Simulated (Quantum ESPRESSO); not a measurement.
## Strain and the band edges of Sr2SeO (invented, started as alpha-NaFeO2)

Aim: how do the band edges of Sr2SeO (invented, started as alpha-NaFeO2) move and split under small strains? The cell was relaxed beforehand at this level; its volume lies 4.4 % under that of the starting entry.

Calculated with Quantum ESPRESSO 7.5; DFT PBEsol, scalar-relativistic, plane waves, GBRV ultrasoft pseudopotentials.

### 1. The structure

The structure is trigonal, space group R-3m (No. 166). Conventional cell: a = 3.965 Å, b = 3.965 Å, c = 19.930 Å, α = 90.00°, β = 90.00°, γ = 120.00°. Nearest to O lie 6 Sr at 2.68 Å. Nearest to Se lie 6 Sr at 2.99 Å. Sr has 3 O at 2.68 Å and 3 Se at 2.99 Å nearest. Farther neighbours and most contacts between anions are not listed.

### 2. Ground state

The self-consistent density of the unstrained cell, on which its band runs build.

scf.in

```
 &control
    calculation='scf',
    prefix='x',
    outdir='./tmp',
    pseudo_dir='./pseudo',
    tprnfor=.true.,
    tstress=.true.,
 /
 &system
    ibrav=0,
    nat=4,
    ntyp=3,
    ecutwfc=45.0,
    ecutrho=270.0,
    occupations='fixed',
    nbnd=18,
 /
 &electrons
    conv_thr=1.0d-12,
    mixing_beta=0.7,
    electron_maxstep=100,
 /
ATOMIC_SPECIES
 O      15.9990  O.upf
 Se     78.9710  Se.upf
 Sr     87.6200  Sr.upf
CELL_PARAMETERS angstrom
     1.982431184    1.144557177    6.643391645
    -1.982431184    1.144557177    6.643391645
     0.000000000   -2.289114355    6.643391645
ATOMIC_POSITIONS crystal
 O      0.000000000   0.000000000   0.000000000
 Se     0.500000000   0.500000000   0.500000000
 Sr     0.263458745   0.263458745   0.263458745
 Sr     0.736541255   0.736541255   0.736541255
K_POINTS automatic
 9 9 9 0 0 0
```

Launch:

```sh
> OMP_NUM_THREADS=1 mpirun -n 4 pw.x -nk 4 -in scf.in > scf.out
```

The program printed:

```text
Program PWSCF v.7.5

     This program is part of the open-source Quantum ESPRESSO suite
     for quantum simulation of materials; please cite
         "P. Giannozzi et al., J. Phys.:Condens. Matter 21 395502 (2009);
         "P. Giannozzi et al., J. Phys.:Condens. Matter 29 465901 (2017);
         "P. Giannozzi et al., J. Chem. Phys. 152 154105 (2020);
     in publications or presentations arising from this work. More details at

     Message from routine setup:
[...]
Computing stress (Cartesian axis) and pressure

     negative rho (up, down):  1.318E-01 0.000E+00
          total   stress  (Ry/bohr**3)                   (kbar)     P=        0.06
   0.00000051  -0.00000000  -0.00000000            0.07       -0.00       -0.00
  -0.00000000   0.00000051   0.00000000           -0.00        0.07        0.00
   0.00000000   0.00000000   0.00000028            0.00        0.00        0.04

     Writing all to output data dir ./tmp/x.save/ :
     XML data file, charge density, pseudopotentials, collected wavefunctions

   JOB DONE.
[key lines of the parts left out:]
!    total energy              =    -216.17571897 Ry
convergence has been achieved in  16 iterations
```

It took 77 s on 4 MPI ranks of Arm Neoverse V2, shared host; peak memory 0.15 GiB; 5.1 min of CPU time.

This step gave:

```yaml
free_energy: -2941.2205 eV
energy_per_atom: -735.3051 eV
volume_per_atom: 22.61 Å³
pressure: 0.006000 GPa
gap_on_the_ground_state_mesh: 1.815 eV
```

At this level the gap is 1.81 eV on the k-mesh of the self-consistent run, which can miss the band edges.

### 3. Effective masses

The curvature is taken from levels at small steps around each extremum, in 13 directions and at two step lengths.

bands.in

```
 &control
  verbosity = 'high'
    calculation='bands',
    prefix='x',
    outdir='./tmp',
    pseudo_dir='./pseudo',
 /
 &system
  nbnd = 26
    ibrav=0,
    nat=4,
    ntyp=3,
    ecutwfc=45.0,
    ecutrho=270.0,
    occupations='fixed',
 /
 &electrons
  diago_full_acc = .true.
  diago_thr_init = 1.0d-9
    conv_thr=1.0d-12,
    mixing_beta=0.7,
    electron_maxstep=100,
 /
ATOMIC_SPECIES
 O      15.9990  O.upf
 Se     78.9710  Se.upf
 Sr     87.6200  Sr.upf
CELL_PARAMETERS angstrom
     1.982431184    1.144557177    6.643391645
    -1.982431184    1.144557177    6.643391645
     0.000000000   -2.289114355    6.643391645
ATOMIC_POSITIONS crystal
 O      0.000000000   0.000000000   0.000000000
 Se     0.500000000   0.500000000   0.500000000
 Sr     0.263458745   0.263458745   0.263458745
 Sr     0.736541255   0.736541255   0.736541255
K_POINTS crystal
 159
   0.000000000 -0.500000000 -0.500000000 1
   0.012620549 -0.512620549 -0.500000000 1
   0.007286477 -0.492713523 -0.514572955 1
   0.042293145 -0.457706855 -0.457706855 1
   0.014076393 -0.503771758 -0.510304635 1
   0.003771758 -0.514076393 -0.489695365 1
   0.038829845 -0.479018306 -0.470094231 1
  -0.020981694 -0.538829845 -0.529905769 1
      [... 151 more points cut here ...]
```

Launch:

```sh
> OMP_NUM_THREADS=1 mpirun -n 4 pw.x -nk 4 -in bands.in > bands.out
```

The program printed:

```text
[banner, memory and clock lines left out]
Program PWSCF v.7.5

     Atomic positions and unit cell read from directory:
     ./tmp/x.save/

     Message from routine setup:
     using ibrav=0 with symmetry is DISCOURAGED, use correct ibrav instead

     G-vector sticks info

     bravais-lattice index     =            0
     lattice parameter (alat)  =      13.2786  a.u.
     unit-cell volume          =     610.3421 (a.u.)^3
     number of atoms/cell      =            4
     number of atomic types    =            3
     number of electrons       =        32.00
[...]
k = 0.9309 0.5116-0.3526 (  3115 PWs)   bands (ev):

[...]
k = 0.8861 0.5563-0.3526 (  3115 PWs)   bands (ev):

[...]
k = 0.8861 0.5116-0.3078 (  3118 PWs)   bands (ev):

[...]
15.9671  16.1575

     [... levels at further points cut ...]
          k = 0.0194-0.0194-0.0194 (  3071 PWs)   bands (ev):

[...]
-7.5656  -3.5976   4.4043   5.5099   5.5103   6.7892   7.6476   7.6570
     9.9327  11.8045  11.8210  11.8250  12.6334  13.2518  13.2603  13.7615
    14.4593  14.4787

     XML data file, pseudopotentials, collected wavefunctions
```

Elapsed: 99 s, on 4 MPI ranks; peak memory 0.11 GiB; 6.6 min of CPU time.

This step gave:

| Quantity | Value |
| --- | --- |
| gap | 1.772 eV |
| least direct gap at the extrema | 2.262 eV |

Principal masses from central differences at 0.008 and 0.03 1/Å; none where several bands meet, where no mass tensor could be fitted or where the gap at the point is too small for a parabola; 0.04 and 0.08 1/Å away from Γ, extrapolated to zero step, since the plane-wave count jumps with k. Band extrema:

```
      band  point  k1    k2   k3  valleys in the zone  degeneracy  E - E_VBM (eV)  direct gap there (eV)  m1 (m_e)  m2 (m_e)  m3 (m_e)  DOS mass of one valley (m_e)  conductivity mass (m_e)  non-parabolicity (1/eV)
conduction      F   0  -0.5  0.5                    3           1           1.772                  2.371     0.284     0.366      1.36                         0.521                     0.43                        -
conduction      Γ   0     0    0                    1           1           2.262                  2.262      0.25     0.335     0.335                         0.304                    0.301                        -
   valence      Γ   0     0    0                    1           2               0                  2.262         -         -         -                             -                        -                        -
```

The refined gap is 1.772 eV, 43 meV under the value on the ground-state mesh, which misses an extremum.

### 4. Ground state of the strained cell: uniform, +1 %

Uniform scaling of the cell gives the volume potentials and the stiffness against it.

The cell differs from the one that the last finished run ended in (a 7.027 → 7.097 Å, b 7.027 → 7.097 Å, c 7.027 → 7.097 Å).

relax.in

```
 &control
    calculation='relax',
    prefix='x',
    outdir='./tmp',
    pseudo_dir='./pseudo',
    tprnfor=.true.,
    tstress=.true.,
    forc_conv_thr=1.5d-04,
    etot_conv_thr=1.0d-06,
    nstep=40,
 /
 &system
    ibrav=0,
    nat=4,
    ntyp=3,
    ecutwfc=45.0,
    ecutrho=270.0,
    occupations='fixed',
    nbnd=18,
 /
 &electrons
    conv_thr=1.0d-10,
    mixing_beta=0.7,
    electron_maxstep=100,
 /
 &ions
 /
ATOMIC_SPECIES
 O      15.9990  O.upf
 Se     78.9710  Se.upf
 Sr     87.6200  Sr.upf
CELL_PARAMETERS angstrom
     2.002255495    1.156002749    6.709825561
    -2.002255495    1.156002749    6.709825561
     0.000000000   -2.312005499    6.709825561
ATOMIC_POSITIONS crystal
 O      0.000000000   0.000000000   0.000000000
 Se     0.500000000   0.500000000   0.500000000
 Sr     0.263458745   0.263458745   0.263458745
 Sr     0.736541255   0.736541255   0.736541255
K_POINTS automatic
 6 6 6 0 0 0
```

Launch:

```sh
> OMP_NUM_THREADS=1 mpirun -n 4 pw.x -nk 4 -in relax.in > relax.out
```

The program printed:

```text
[banner, memory and clock lines left out]
Program PWSCF v.7.5

     Message from routine setup:
     using ibrav=0 with symmetry is DISCOURAGED, use correct ibrav instead

     G-vector sticks info

     bravais-lattice index     =            0
     lattice parameter (alat)  =      13.4113  a.u.
     unit-cell volume          =     628.8361 (a.u.)^3
     number of atoms/cell      =            4
     number of atomic types    =            3
     number of electrons       =        32.00
[...]
bfgs converged in   5 scf cycles and   4 bfgs steps
     (criteria: energy <  1.0E-06 Ry, force <  1.5E-04 Ry/Bohr)

     End of BFGS Geometry Optimization

     Final energy             =    -216.1745696592 Ry

     File ./tmp/x.bfgs deleted, as requested
Begin final coordinates

ATOMIC_POSITIONS (crystal)
[...]
Sr               0.2631667132        0.2631667132        0.2631667132
Sr               0.7368332868        0.7368332868        0.7368332868
End final coordinates

     XML data file, charge density, pseudopotentials, collected wavefunctions
[key lines of the parts left out:]
!    total energy              =    -216.17456966 Ry
convergence has been achieved in   7 iterations
```

The job ended after 89 s (4 MPI ranks; peak memory 0.18 GiB).

Relaxation path:

```csv
step,energy less that of the first step (eV),largest force (eV/Å)
1,0.0000,0.0662
2,-0.0002,0.0509
3,-0.0003,0.0340
4,-0.0004,0.0087
5,-0.0004,0.0000
```

Final coordinates:

```cif
data_structure
_symmetry_space_group_name_H-M 'P 1'
_symmetry_Int_Tables_number 1
_cell_length_a 7.0970
_cell_length_b 7.0970
_cell_length_c 7.0970
_cell_angle_alpha 32.774
_cell_angle_beta 32.774
_cell_angle_gamma 32.774
_cell_volume 93.18
loop_
_atom_site_label
_atom_site_type_symbol
_atom_site_fract_x
_atom_site_fract_y
_atom_site_fract_z
_atom_site_occupancy
O1 O 0.00000 0.00000 0.00000 1
Se2 Se 0.50000 0.50000 0.50000 1
Sr3 Sr 0.26317 0.26317 0.26317 1
Sr4 Sr 0.73683 0.73683 0.73683 1
```

First to last step the energy falls by 0.000 eV; the largest move, 0.006 Å, is that of Sr3 and 1 other atom alike.

### 5. Strained cell: uniform, +1 %

The levels at the band extrema in this cell.

bands.in

```
 &control
  verbosity = 'high'
    calculation='bands',
    prefix='x',
    outdir='./tmp',
    pseudo_dir='./pseudo',
 /
 &system
  nbnd = 24
    ibrav=0,
    nat=4,
    ntyp=3,
    ecutwfc=45.0,
    ecutrho=270.0,
    occupations='fixed',
 /
 &electrons
  diago_full_acc = .true.
  diago_thr_init = 1.0d-9
    conv_thr=1.0d-10,
    mixing_beta=0.7,
    electron_maxstep=100,
 /
 ATOMIC_SPECIES
 O      15.9990  O.upf
 Se     78.9710  Se.upf
 Sr     87.6200  Sr.upf
CELL_PARAMETERS angstrom
     2.002255495    1.156002749    6.709825561
    -2.002255495    1.156002749    6.709825561
     0.000000000   -2.312005499    6.709825561
ATOMIC_POSITIONS crystal
 O      0.000000000   0.000000000   0.000000000
 Se     0.500000000   0.500000000   0.500000000
 Sr     0.263166713   0.263166713   0.263166713
 Sr     0.736833287   0.736833287   0.736833287
K_POINTS crystal
 5
   0.000000000  0.500000000  0.500000000 1
   0.500000000  0.000000000  0.500000000 1
   0.500000000  0.500000000  0.000000000 1
   0.000000000  0.000000000  0.000000000 1
   0.000000000  0.000000000  0.000000000 1
```

Launch:

```sh
> OMP_NUM_THREADS=1 mpirun -n 4 pw.x -nk 4 -in bands.in > bands.out
```

The program printed:

```text
[banner, memory and clock lines left out]
Program PWSCF v.7.5

     Atomic positions and unit cell read from directory:
     ./tmp/x.save/

     Message from routine setup:
     using ibrav=0 with symmetry is DISCOURAGED, use correct ibrav instead

     G-vector sticks info

     bravais-lattice index     =            0
     lattice parameter (alat)  =      13.4113  a.u.
     unit-cell volume          =     628.8361 (a.u.)^3
     number of atoms/cell      =            4
     number of atomic types    =            3
     number of electrons       =        32.00
[...]
9.1566  12.2914  12.3959  12.9486  13.7877  13.8807  13.9326  14.3883

          k = 0.8861-0.5116 0.3526 (  3206 PWs)   bands (ev):

[...]
k =-0.0000 1.0232 0.3526 (  3206 PWs)   bands (ev):

[...]
k = 0.0000 0.0000 0.0000 (  3183 PWs)   bands (ev):

[...]
[... levels at further points cut ...]
          k = 0.0000 0.0000 0.0000 (  3183 PWs)   bands (ev):

[...]
-7.9012  -3.9126   4.1634   5.2831   5.2831   6.4888   7.3062   7.3062
     9.4590  11.4512  11.4807  11.4807  12.2498  12.8632  12.8632  13.3010

     XML data file, pseudopotentials, collected wavefunctions
```

Wall time 5.5 s (4 MPI ranks); peak memory 0.18 GiB; 22 s of CPU time.

From the highest filled level of the list; bands 1 to 16 are filled. Levels at the listed points:

```
 k1   k2   k3  band 14 (eV)  band 15 (eV)  band 16 (eV)  band 17 (eV)  band 18 (eV)  band 19 (eV)
  0  0.5  0.5        -1.775        -1.137        -0.582          1.85         4.985          5.09
0.5    0  0.5        -1.775        -1.137        -0.582          1.85         4.985          5.09
0.5  0.5    0        -1.775        -1.137        -0.582          1.85         4.985          5.09
  0    0    0       -0.8174             0             0         2.153         4.145         4.175
  0    0    0       -0.8174             0             0         2.153         4.145         4.175
```

### 6. Ground state of the strained cell: uniform, -1 %

The opposite sign, so that central differences cancel the even orders.

The cell differs from the one that the last finished run ended in (a 7.097 → 6.956 Å, b 7.097 → 6.956 Å, c 7.097 → 6.956 Å).

relax.in: that of step 4 with these lines changed.

```diff
@@ -32,5 +32,5 @@
 CELL_PARAMETERS angstrom
-     2.002255495    1.156002749    6.709825561
-    -2.002255495    1.156002749    6.709825561
-     0.000000000   -2.312005499    6.709825561
+     1.962606872    1.133111606    6.576957729
+    -1.962606872    1.133111606    6.576957729
+     0.000000000   -2.266223212    6.576957728
 ATOMIC_POSITIONS crystal
```

Launch:

```sh
> OMP_NUM_THREADS=1 mpirun -n 4 pw.x -nk 4 -in relax.in > relax.out
```

The program printed:

```text
[banner, memory and clock lines left out]
Program PWSCF v.7.5

     Message from routine setup:
     using ibrav=0 with symmetry is DISCOURAGED, use correct ibrav instead

     G-vector sticks info

     bravais-lattice index     =            0
     lattice parameter (alat)  =      13.1458  a.u.
     unit-cell volume          =     592.2143 (a.u.)^3
     number of atoms/cell      =            4
     number of atomic types    =            3
     number of electrons       =        32.00
[...]
bfgs converged in   5 scf cycles and   4 bfgs steps
     (criteria: energy <  1.0E-06 Ry, force <  1.5E-04 Ry/Bohr)

     End of BFGS Geometry Optimization

     Final energy             =    -216.1743887220 Ry

     File ./tmp/x.bfgs deleted, as requested
Begin final coordinates

ATOMIC_POSITIONS (crystal)
[...]
Sr               0.2637337800        0.2637337800        0.2637337800
Sr               0.7362662200        0.7362662200        0.7362662200
End final coordinates

     XML data file, charge density, pseudopotentials, collected wavefunctions
[key lines of the parts left out:]
!    total energy              =    -216.17438872 Ry
convergence has been achieved in   5 iterations
```

Wall time 84 s (4 MPI ranks); peak memory 0.18 GiB.

Relaxation path:

```
step  energy less that of the first step (eV)  largest force (eV/Å)
   1                                   0.0000                0.0691
   2                                  -0.0002                0.0508
   3                                  -0.0003                0.0310
   4                                  -0.0004                0.0011
   5                                  -0.0004                0.0000
```

The relaxed structure:

```cif
data_structure
_symmetry_space_group_name_H-M 'P 1'
_symmetry_Int_Tables_number 1
_cell_length_a 6.9564
_cell_length_b 6.9564
_cell_length_c 6.9564
_cell_angle_alpha 32.774
_cell_angle_beta 32.774
_cell_angle_gamma 32.774
_cell_volume 87.76
loop_
_atom_site_label
_atom_site_type_symbol
_atom_site_fract_x
_atom_site_fract_y
_atom_site_fract_z
_atom_site_occupancy
O1 O 0.00000 0.00000 0.00000 1
Se2 Se 0.50000 0.50000 0.50000 1
Sr3 Sr 0.26373 0.26373 0.26373 1
Sr4 Sr 0.73627 0.73627 0.73627 1
```

First to last step the energy falls by 0.000 eV; the largest move, 0.005 Å, is that of Sr3 and 1 other atom alike.

### 7. Strained cell: uniform, -1 %

bands.in: that of step 5 with these lines changed.

```diff
@@ -28,5 +28,5 @@
 CELL_PARAMETERS angstrom
-     2.002255495    1.156002749    6.709825561
-    -2.002255495    1.156002749    6.709825561
-     0.000000000   -2.312005499    6.709825561
+     1.962606872    1.133111606    6.576957729
+    -1.962606872    1.133111606    6.576957729
+     0.000000000   -2.266223212    6.576957728
 ATOMIC_POSITIONS crystal
@@ -34,4 +34,4 @@
  Se     0.500000000   0.500000000   0.500000000
- Sr     0.263166713   0.263166713   0.263166713
- Sr     0.736833287   0.736833287   0.736833287
+ Sr     0.263733780   0.263733780   0.263733780
+ Sr     0.736266220   0.736266220   0.736266220
 K_POINTS crystal
```

Launch:

```sh
> OMP_NUM_THREADS=1 mpirun -n 4 pw.x -nk 4 -in bands.in > bands.out
```

The program printed:

```text
[banner, memory and clock lines left out]
Program PWSCF v.7.5

     Atomic positions and unit cell read from directory:
     ./tmp/x.save/

     Message from routine setup:
     using ibrav=0 with symmetry is DISCOURAGED, use correct ibrav instead

     G-vector sticks info

     bravais-lattice index     =            0
     lattice parameter (alat)  =      13.1458  a.u.
     unit-cell volume          =     592.2143 (a.u.)^3
     number of atoms/cell      =            4
     number of atomic types    =            3
     number of electrons       =        32.00
[...]
9.7154  13.1865  13.2492  13.9306  14.6777  14.7303  14.8046  15.3145

          k = 0.8861-0.5116 0.3526 (  3032 PWs)   bands (ev):

[...]
k = 0.0000 1.0232 0.3526 (  3032 PWs)   bands (ev):

[...]
k = 0.0000 0.0000 0.0000 (  2973 PWs)   bands (ev):

[...]
[... levels at further points cut ...]
          k = 0.0000 0.0000 0.0000 (  2973 PWs)   bands (ev):

[...]
-7.2214  -3.2648   4.6495   5.7477   5.7477   7.1182   8.0283   8.0283
    10.4030  12.1582  12.1582  12.2006  13.0196  13.6504  13.6504  14.2657

     XML data file, pseudopotentials, collected wavefunctions
```

Run time: 5.4 s. Hardware: 4 MPI ranks; peak memory 0.18 GiB.

From the highest filled level of the list; bands 1 to 16 are filled. Levels at the listed points:

```csv
k1,k2,k3,band 14 (eV),band 15 (eV),band 16 (eV),band 17 (eV),band 18 (eV),band 19 (eV)
0,0.5,0.5,-1.941,-1.218,-0.6158,1.687,5.158,5.221
0.5,0,0.5,-1.941,-1.218,-0.6158,1.687,5.158,5.221
0.5,0.5,0,-1.941,-1.218,-0.6158,1.687,5.158,5.221
0,0,0,-0.9101,0,0,2.375,4.13,4.13
0,0,0,-0.9101,0,0,2.375,4.13,4.13
```

### 8. Ground state of the strained cell: along z, +1 %

A stretch along z gives the potentials and stresses for that axis.

The cell differs from the one that the last finished run ended in (a 6.956 → 7.090 Å, b 6.956 → 7.090 Å, c 6.956 → 7.090 Å, α 32.8 → 32.5°, β 32.8 → 32.5°, γ 32.8 → 32.5°).

relax.in: that of step 6 with these lines changed.

```diff
@@ -32,5 +32,5 @@
 CELL_PARAMETERS angstrom
-     1.962606872    1.133111606    6.576957729
-    -1.962606872    1.133111606    6.576957729
-     0.000000000   -2.266223212    6.576957728
+     1.982431184    1.144557177    6.709825561
+    -1.982431184    1.144557177    6.709825561
+     0.000000000   -2.289114355    6.709825561
 ATOMIC_POSITIONS crystal
```

Launch:

```sh
> OMP_NUM_THREADS=1 mpirun -n 4 pw.x -nk 4 -in relax.in > relax.out
```

The program printed:

```text
[banner, memory and clock lines left out]
Program PWSCF v.7.5

     Message from routine setup:
     using ibrav=0 with symmetry is DISCOURAGED, use correct ibrav instead

     G-vector sticks info

     bravais-lattice index     =            0
     lattice parameter (alat)  =      13.3973  a.u.
     unit-cell volume          =     616.4455 (a.u.)^3
     number of atoms/cell      =            4
     number of atomic types    =            3
     number of electrons       =        32.00
[...]
bfgs converged in   5 scf cycles and   4 bfgs steps
     (criteria: energy <  1.0E-06 Ry, force <  1.5E-04 Ry/Bohr)

     End of BFGS Geometry Optimization

     Final energy             =    -216.1754058591 Ry

     File ./tmp/x.bfgs deleted, as requested
Begin final coordinates

ATOMIC_POSITIONS (crystal)
[...]
Sr               0.2633008285        0.2633008285        0.2633008285
Sr               0.7366991715        0.7366991715        0.7366991715
End final coordinates

     XML data file, charge density, pseudopotentials, collected wavefunctions
[key lines of the parts left out:]
!    total energy              =    -216.17540586 Ry
convergence has been achieved in   6 iterations
```

Run time: 84 s. Hardware: 4 MPI ranks; peak memory 0.18 GiB.

Hardly anything moved in the relaxation; the energy changed by under 0.2 meV an atom.

(Continued in part 2 of 2.)

[Launcher and loader lines and one remark on files are left out of these logs.]

[Logs are printed without paths, hosts, clocks, repeated set-up lines and the standing remarks that a program may print on its own settings, such as how far it seeks lower states.]

[Hosts, paths, dates, database ids (printed as entryN), source tags and the programs' standing remarks are cut or masked in the printed files.]
